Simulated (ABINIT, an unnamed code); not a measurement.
# Quasiparticle gap of AlGaP2 (zincblende [001] superlattice) (P-4m2) in ABINIT

Aim: the G0W0 gap of AlGaP2 (zincblende [001] superlattice) (P-4m2) on LDA, step by step.

Program: ABINIT 10.8.3. Level of theory: LDA and many-body steps on it, plane waves. Results are calculated unless marked as measured.

This is a report of a sequence of runs, with most program output left out.

The structure was built from a prototype and need not be the compound's stable phase.

### 1. Set-up

It takes space group P-4m2 (No. 115, tetragonal). Conventional cell: a = 3.831 Å, b = 3.831 Å, c = 10.812 Å, α = 90.00°, β = 90.00°, γ = 90.00°. Ga has 4 P at 2.34 Å nearest. P has 4 Ga at 2.34 Å nearest. Nearest to P lie 2 Ga at 2.34 Å and 2 Al at 2.35 Å. Nearest to Al lie 4 P at 2.35 Å. Nearest to P lie 4 Al at 2.35 Å. It derives from GaP. Farther neighbours are not listed.

As a file:

```cif
data_structure
_symmetry_space_group_name_H-M 'P 1'
_symmetry_Int_Tables_number 1
_cell_length_a 3.8307
_cell_length_b 3.8307
_cell_length_c 10.8117
_cell_angle_alpha 90.000
_cell_angle_beta 90.000
_cell_angle_gamma 90.000
_cell_volume 158.65
loop_
_atom_site_label
_atom_site_type_symbol
_atom_site_fract_x
_atom_site_fract_y
_atom_site_fract_z
_atom_site_occupancy
Ga1 Ga 0.00000 0.00000 0.06344 1
P2 P 0.50000 0.00000 0.18750 1
Ga3 Ga 0.50000 0.50000 0.31156 1
P4 P 0.00000 0.50000 0.43610 1
Al5 Al 0.00000 0.00000 0.56161 1
P6 P 0.50000 0.00000 0.68750 1
Al7 Al 0.50000 0.50000 0.81339 1
P8 P 0.00000 0.50000 0.93890 1
```

The structure was relaxed with LDA. The structure type comes from a generator and need not be one that this composition takes. The runs that relaxed it are not among those shown.

### 2. Ground state

This step: ABINIT 10.8.3; DFT, LDA, plane waves, norm-conserving pseudopotentials.

The ground-state density comes first.

Input file run.abi:

```
acell 3*1.0 Angstrom
rprim 
  3.830688026616 0.000000000000 0.000000000000
  0.000000000000 3.830688026616 0.000000000000
  0.000000000000 0.000000000000 10.811721954757
ntypat 3
znucl 31 15 13
natom 8
typat 1 2 1 2 3 2 3 2
xred 
  -0.000000000000 0.000000000000 0.063441387724
  0.500000000000 0.000000000000 0.187500000000
  0.500000000000 0.500000000000 0.311558612276
  -0.000000000000 0.500000000000 0.436103697688
  -0.000000000000 0.000000000000 0.561612115220
  0.500000000000 0.000000000000 0.687500000000
  0.500000000000 0.500000000000 0.813387884780
  -0.000000000000 0.500000000000 0.938896302312
pp_dirpath "pseudos"
pseudos "Ga.upf, P.upf, Al.upf"
ecut 45
ngkpt 4 4 2
nshiftk 1
shiftk 0 0 0
kptopt 1
chksymbreak 0
nband 42
occopt 1
tolvrs 1e-08
nstep 60
prtwf 0
optforces 0
optstress 0
indata_prefix "in"
outdata_prefix "out"
tmpdata_prefix "tmp"
```

Run with:

```sh
OMP_NUM_THREADS=1 mpirun -n 4 abinit run.abi > log
```

Elapsed: 2.2 min, on 4 MPI ranks of Arm Neoverse V1, shared host; peak memory 0.59 GiB; 9 min of CPU time.

This step gave:

```yaml
total_energy: -14383.0699 eV
gap: 1.370 eV
k_of_the_valence_top: 0, 0, 0
k_of_the_conduction_bottom: 0.5, 0.5, 0
least_direct_gap: 1.387 eV
```

The gap is indirect, with the least direct gap 0.017 eV higher.

### 3. Empty states on the mesh, 4×4×1 mesh, 495 bands

The sums over transitions need many empty states on a uniform mesh; this step solves for them.

Edit run.abi of step 2 so:

```diff
@@ -21,3 +21,3 @@
 ecut 45
-ngkpt 4 4 2
+ngkpt 4 4 1
 nshiftk 1
@@ -26,9 +26,10 @@
 chksymbreak 0
-nband 42
-occopt 1
-tolvrs 1e-08
+iscf -2
+irdden 1
+istwfk *1
+nband 495
+nbdbuf 44
+tolwfr 1e-09
 nstep 60
-prtwf 0
-optforces 0
-optstress 0
+prtvol 0
 indata_prefix "in"
```

Elapsed: 23 min, on 4 MPI ranks; peak memory 1.3 GiB; 1.6 h of CPU time.

Numbers from this step:

| Item | Value |
| --- | --- |
| gap | 1.370 eV |
| k of the valence top | 0, 0, 0 |
| k of the conduction bottom | 0.5, 0.5, 0 |
| least direct gap | 1.387 eV |
| k points computed | 6 |
| lowest point of the top converged band, above the valence top | 98.4353 eV |

On this mesh the gap is 1.370 eV.

### 4. Screening, 4×4×1 mesh, 451 bands, screening to 217.7 eV

The RPA dielectric matrix is built and inverted for each q.

This step: RPA screening on LDA, plane waves, norm-conserving pseudopotentials.

Edit run.abi of step 3 so:

```diff
@@ -26,10 +26,11 @@
 chksymbreak 0
-iscf -2
-irdden 1
 istwfk *1
-nband 495
-nbdbuf 44
-tolwfr 1e-09
-nstep 60
-prtvol 0
+occopt 1
+irdwfk 1
+optdriver 3
+nband 451
+ecuteps 8
+inclvkb 2
+awtr 1
+symchi 1
 indata_prefix "in"
```

The job ended after 25 min (4 MPI ranks; peak memory 8 GiB; 1.6 h of CPU time).

Numbers from this step:

```yaml
eps_infinity_with_local_fields_on_this_mesh_along_the_program_s_q_direction: 11.80
the_same_without_local_fields: 13.16
plasma_frequency: 24.31 eV
plane_waves_in_the_screening_matrix: 1191
```

Local fields lower ε∞ by 10 %. On a Γ-centred mesh this coarse the value itself is usually too large, while a short band sum pulls it down.

### 5. Self-energy, 4×4×1 mesh, 451 bands, screening to 217.7 eV

The self-energy is evaluated for the states that the input lists, and the levels follow from it, in one-shot runs by the linearised quasiparticle equation.

This step: G0W0 on LDA, plane waves, norm-conserving pseudopotentials.

Edit run.abi of step 4 so:

```diff
@@ -29,8 +29,17 @@
 irdwfk 1
-optdriver 3
+optdriver 4
 nband 451
+gwcalctyp 0
+ecutsigx 45
+symsigma 1
+nkptgw 2
+kptgw 
+  0.0000000000 0.0000000000 0.0000000000
+  0.5000000000 0.5000000000 0.0000000000
+bdgw 
+  33 36
+  33 36
 ecuteps 8
-inclvkb 2
-awtr 1
-symchi 1
+irdscr 1
+ppmodel 1
 indata_prefix "in"
```

It took 6 min on 4 MPI ranks; peak memory 8.4 GiB; 24 min of CPU time.

Numbers from this step:

| Quantity | Value |
| --- | --- |
| G0W0 gap on the points computed | 2.227 eV |
| starting gap on the mesh | 1.370 eV |
| k of the valence top | 0, 0, 0 |
| k of the conduction bottom | 0.5, 0.5, 0 |
| Z at the valence top | 0.773 |
| Z at the conduction bottom | 0.8 |
| least direct G0W0 gap on the computed points | 2.245 eV |

The gap on the mesh goes from 1.37 eV to 2.23 eV, a correction of +0.86 eV.

Limits: finite bands, cutoff and mesh; no spin-orbit coupling; coarse k mesh. v1 is the top filled band, c1 the lowest empty one. Levels before and after the correction, in eV, zero at the valence-band top of each column:

|  | conduction bottom | valence top |
| --- | --- | --- |
| Kohn-Sham | 1.37 | 0.00 |
| G0W0 | 2.23 | 0.00 |

|  | level | energy (eV) |
| --- | --- | --- |
| Kohn-Sham | Γ v2-v1 | 0.000 |
| Kohn-Sham | Γ c1 | 1.387 |
| Kohn-Sham | Γ c2 | 1.877 |
| Kohn-Sham | (0.5 0.5 0) v2-v1 | -2.480 |
| Kohn-Sham | (0.5 0.5 0) c1 | 1.370 |
| Kohn-Sham | (0.5 0.5 0) c2 | 1.417 |
| G0W0 | Γ v2-v1 | 0.000 |
| G0W0 | Γ c1 | 2.245 |
| G0W0 | Γ c2 | 2.891 |
| G0W0 | (0.5 0.5 0) v2-v1 | -2.520 |
| G0W0 | (0.5 0.5 0) c1 | 2.227 |
| G0W0 | (0.5 0.5 0) c2 | 2.276 |

### 6. Where the time went

Times are wall times on 4 MPI ranks of Arm Neoverse V1, shared host, good to a factor of about two.

| step | time | share | memory (GiB) |
| --- | --- | --- | --- |
| ground state | 2.2 min | 4 % | 0.59 |
| empty states on the mesh | 23 min | 41 % | 1.3 |
| screening | 25 min | 44 % | 8 |
| self-energy | 6 min | 11 % | 8.4 |

### 7. Summary of results

* LDA gap: 1.37 eV, indirect (only 17 meV under the direct gap)
* G0W0 gap on the mesh: 2.23 eV
* GW settings: 4×4×1 mesh, 451 bands, screening to 217.7 eV, Godby-Needs plasmon pole
* known limits: not at the basis limit; no spin-orbit coupling; coarse k mesh

What this shows: G0W0 moves the gap on the mesh from 1.37 eV to 2.23 eV (+0.86 eV), with Z of 0.77 and 0.80 at the edges. Local fields lower the RPA ε∞ on this mesh from 13.16 to 11.80; a Γ-centred mesh this coarse tends to raise both, most where the direct gap is narrow, while a short band sum lowers them. Only 2 of the mesh's irreducible points were corrected, so a valley elsewhere could overtake. Bands and cutoff are finite, so the gap is not at the basis limit. The miss can reach some tenths of an eV and take either sign; the mesh is an error of its own. In the G0W0 run levels were corrected at 2 k points alone, so a gap called «on the mesh» is the least over those, and an edge elsewhere would be missed. The 4×4×1 mesh is coarse for this cell, which bears on the long-range parts of exchange and screening. The many-body steps are scalar-relativistic: spin-orbit coupling is not in them.

[Paths, hosts, dates, memory and timing lines, banners, echoed tables and standing remarks are left out of the program output.]

[Logs are printed without paths, hosts, clocks, repeated set-up lines and the standing remarks that a program may print on its own settings, such as how far it seeks lower states.]

[Runs of the session that timed out or met a known fault of the program may be left out.]

[Hosts, paths, dates, database ids (printed as entryN), source tags and the programs' standing remarks are cut or masked in the printed files.]

[G0W0 gaps are taken among the corrected bands and points alone; a level outside them can change the order at an edge.]

[Where the unnamed code stands beside ABINIT at settings called matched, ABINIT's density can come from a denser mesh and the files from another edition; pairs whose starting gaps differed by over 0.03 eV were left out, so agreement reads better than it is.]
